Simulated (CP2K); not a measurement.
# Inner-shell spectrum of 2-methylpyrrole, part 3 of 3

Wanted: line positions and strengths at the C K edge of 2-methylpyrrole.

CP2K 2026.2; core excitations of 2-methylpyrrole by linear-response TDDFT with core-valence separation.

So far. Step 2 (Relaxing the start structure): The optimisation converged. Bond lengths (Å): C1–C2 1.494, C2–C3 1.387, C2–N6 1.382, C3–C4 1.427, C4–C5 1.382, C5–N6 1.383, C–H 1.084 to 1.101, N–H 1.013. Step 4 (GW2X correction, C K edge): Against PBEh(45%) in aug-cc-pVDZ, the leading lines move by +6.35 eV (C1, to 290.61), +5.37 eV (C2, to 288.21), +5.76 eV (C3, to 288.09), +5.81 eV (C4, to 288.01) and +5.65 eV (C5, to 288.32).

## (5) Another basis, C K edge (continued)

Level of this step: core excitations by linear-response TDDFT with core-valence separation, all-electron GAPW, PBEh(45%) (CP2K).

Against PBEh(45%) in aug-cc-pVDZ, the leading lines move by -0.19 eV (C1, to 284.07), -0.27 eV (C2, to 282.57), -0.29 eV (C3, to 282.04), -0.29 eV (C4, to 281.91) and -0.28 eV (C5, to 282.39). The next line of C1 over the strength cut lies 0.62 eV higher, against 0.38.

```
                     atom  energy (eV)  states  strength, one atom
 C1 (bonded to C and 3 H)       283.87       1              0.0073
                                284.07       1              0.0141
                                284.69       1              0.0333
                                285.49       1              0.0217
 C2 (bonded to 2 C and N)       282.57       1              0.0572
                                285.83       1              0.0061
                                286.05       1              0.0018
                                286.34       1              0.0031
 C3 (bonded to 2 C and H)       282.04       1              0.0494
                                283.80       1              0.0117
                                283.87       1              0.0048
                                284.60       1              0.0070
 C4 (bonded to 2 C and H)       281.91       1              0.0512
                                283.90       1              0.0131
                                284.10       1              0.0046
                                284.60       1              0.0032
C5 (bonded to C, N and H)       282.39       1              0.0539
                                284.42       1              0.0155
                                285.43       1              0.0052
                                286.84       1              0.0038
```

## (6) Another input, C K edge

In this try the input is made faulty on purpose, to show what that does.

Contents of run.inp:

```
&GLOBAL
  PROJECT mol
  RUN_TYPE ENERGY
  PRINT_LEVEL LOW
  PREFERRED_DIAG_LIBRARY SCALAPACK
&END GLOBAL
&FORCE_EVAL
  &DFT
    BASIS_SET_FILE_NAME EMSL_BASIS_SETS
    POTENTIAL_FILE_NAME POTENTIAL
    AUTO_BASIS RI_XAS MEDIUM
    CHARGE 0
    &MGRID
      CUTOFF 300
      REL_CUTOFF 50
      NGRIDS 5
    &END MGRID
    &QS
      METHOD GAPW
    &END QS
    &POISSON
      PERIODIC NONE
      PSOLVER WAVELET
    &END POISSON
    &SCF
      SCF_GUESS ATOMIC
      EPS_SCF 1.0E-07
      MAX_SCF 60
    &END SCF
    &XC
      &XC_FUNCTIONAL
        &HYB_GGA_XC_PBEH
          _BETA 0.45
        &END HYB_GGA_XC_PBEH
      &END XC_FUNCTIONAL
      &HF
        FRACTION 0.45
        &MEMORY
          MAX_MEMORY 4800
        &END MEMORY
      &END HF
    &END XC
    &XAS_TDP
      &DONOR_STATES
        DEFINE_EXCITED BY_INDEX
        ATOM_LIST 1 2 3 4 5
        STATE_TYPES 1s 1s 1s 1s 1s
        N_SEARCH 6
        LOCALIZE
      &END DONOR_STATES
      TAMM_DANCOFF T
      N_EXCITED 30
      GRID C 150 200
      &KERNEL
        RI_REGION 3
        &XC_FUNCTIONAL
          &HYB_GGA_XC_PBEH
            _BETA 0.45
          &END HYB_GGA_XC_PBEH
        &END XC_FUNCTIONAL
        &EXACT_EXCHANGE
          FRACTION 0.45
        &END EXACT_EXCHANGE
      &END KERNEL
    &END XAS_TDP
    &LOCALIZE
    &END LOCALIZE
  &END DFT
  &SUBSYS
    &CELL
      ABC 7 7 7
      PERIODIC NONE
    &END CELL
    &TOPOLOGY
      &CENTER_COORDINATES
      &END CENTER_COORDINATES
    &END TOPOLOGY
    &COORD
      C     1.651343   -0.481259    0.895840
      C     0.405330   -0.137476    0.147331
      C     0.040272   -0.363052   -1.171511
      C    -1.269558    0.169738   -1.366131
      C    -1.678539    0.710357   -0.161777
      N    -0.654493    0.516427    0.746558
      H     2.163678    0.412102    1.286147
      H     2.352001   -0.998689    0.229907
      H     1.453316   -1.148097    1.749844
      H     0.655884   -0.863988   -1.911644
      H    -1.847368    0.161019   -2.284156
      H    -2.595913    1.210894    0.124824
      H    -0.675951    0.812023    1.714767
    &END COORD
    &KIND C
      BASIS_SET aug-cc-pVDZ
      POTENTIAL ALL
    &END KIND
    &KIND N
      BASIS_SET aug-cc-pVDZ
      POTENTIAL ALL
    &END KIND
    &KIND H
      BASIS_SET aug-cc-pVDZ
      POTENTIAL ALL
    &END KIND
  &END SUBSYS
&END FORCE_EVAL
```

The run is started by

```
$ OMP_NUM_THREADS=2 cp2k.psmp -i run.inp -o run.out
```

Numbers of over 12 decimals in the logs are rounded to 6 here.

The program printed:

```text
 [... SCF ...]
 *** WARNING in pw/ps_wavelet_methods.F:234 :: Density non-zero on the ***
 *** edges of the unit cell: wrong results in WAVELET solver           ***
 *** WARNING in pw/ps_wavelet_methods.F:234 :: Density non-zero on the ***
 *** edges of the unit cell: wrong results in WAVELET solver           ***
 *** WARNING in pw/ps_wavelet_methods.F:234 :: Density non-zero on the ***
 *** edges of the unit cell: wrong results in WAVELET solver           ***
 *** WARNING in pw/ps_wavelet_methods.F:234 :: Density non-zero on the ***
[...]
Mulliken population analysis retricted to the associated MO(s) yields:
                                                  Spin  MO index     charge
                                                     1         2      0.986
    Calculations done:
    First singlet XAS excitation energy (eV):                281.344561
  !===========================================================================!
  !     End of TDDFPT driven X-rays absorption spectroscopy calculations      !
  !===========================================================================!
 ENERGY| Total FORCE_EVAL ( QS ) energy [hartree]           -249.252119
[key lines of the parts left out:]
Total energy:                                              -249.252119
```

It took 88 s on 2 threads of Arm Neoverse V2, shared host; peak memory 1.5 GiB.

The input has a fault: the box is far too small for the diffuse states. Against PBEh(45%) in aug-cc-pVDZ, the leading line moves by +0.02 eV, to 282.35 eV. For C1, C2, C4 and C5 the rule picks another line of the list in the two runs, so no shift is given. The next line of C3 over the strength cut lies 1.59 eV higher, against 1.34.

| atom | energy (eV) | states | strength, one atom |
| --- | --- | --- | --- |
| C1 (bonded to C and 3 H) | 284.05 | 1 | 0.0107 |
|  | 284.23 | 1 | 0.0080 |
|  | 284.89 | 1 | 0.0073 |
|  | 285.32 | 1 | 0.0044 |
| C2 (bonded to 2 C and N) | 281.71 | 1 | 0.0063 |
|  | 282.96 | 1 | 0.0378 |
|  | 283.06 | 1 | 0.0102 |
|  | 285.42 | 1 | 0.0017 |
| C3 (bonded to 2 C and H) | 282.35 | 1 | 0.0460 |
|  | 283.94 | 1 | 0.0023 |
|  | 283.97 | 1 | 0.0062 |
|  | 284.30 | 1 | 0.0016 |
| C4 (bonded to 2 C and H) | 280.15 | 1 | 0.0030 |
|  | 281.97 | 1 | 0.0019 |
|  | 282.30 | 1 | 0.0430 |
|  | 284.27 | 1 | 0.0083 |
| C5 (bonded to C, N and H) | 280.96 | 1 | 0.0046 |
|  | 282.71 | 1 | 0.0369 |
|  | 282.81 | 1 | 0.0119 |
|  | 284.94 | 1 | 0.0027 |

## (7) The C K edge level by level

```
           level  exact exchange (%)  C1 (eV)  C2 (eV)  C3 (eV)  C4 (eV)  C5 (eV)
       PBEh(45%)                  45  284.26*   282.84   282.33   282.20   282.67
PBEh(45%) + GW2X                  45  290.61*   288.21   288.09   288.01   288.32
```

Leading lines; a star marks one with a weaker line over the strength cut below it.

## (8) What came out

```yaml
c_1s_ionisation_energy_pbeh_45_gw2x: C1 292.30, C2 291.93, C3 291.01, C4 291.12 and C5 291.96 eV
c_k_edge_leading_lines_pbeh_45_gw2x: C1 290.61 eV, C2 288.21 eV, C3 288.09 eV, C4 288.01 eV and C5 288.32 eV
```

At PBEh(45%) + GW2X the leading lines run from C4 (bonded to 2 C and H) to C1 (bonded to C and 3 H) over 2.60 eV. Not shown: PBE at the C K edge, which gave a spurious low root or one that runs against the share of exact exchange. Lines are vertical, at one geometry, with no vibrational structure. GW2X ionisation energies and lines can be off by 1 to 2 eV either way, and a good line position may hide errors that cancel. These values hold no scalar relativity, about 0.1 eV for C 1s. Rydberg lines, and the discretised continuum above threshold, depend on the basis and the box.

[Banner, clock and machine lines of the logs are left out without a mark of their own.]

[Logs are printed without paths, hosts, clocks, repeated set-up lines and the standing remarks that a program may print on its own settings, such as how far it seeks lower states.]

[Hosts, paths, dates, database ids (printed as entryN), source tags and the programs' standing remarks are cut or masked in the printed files.]
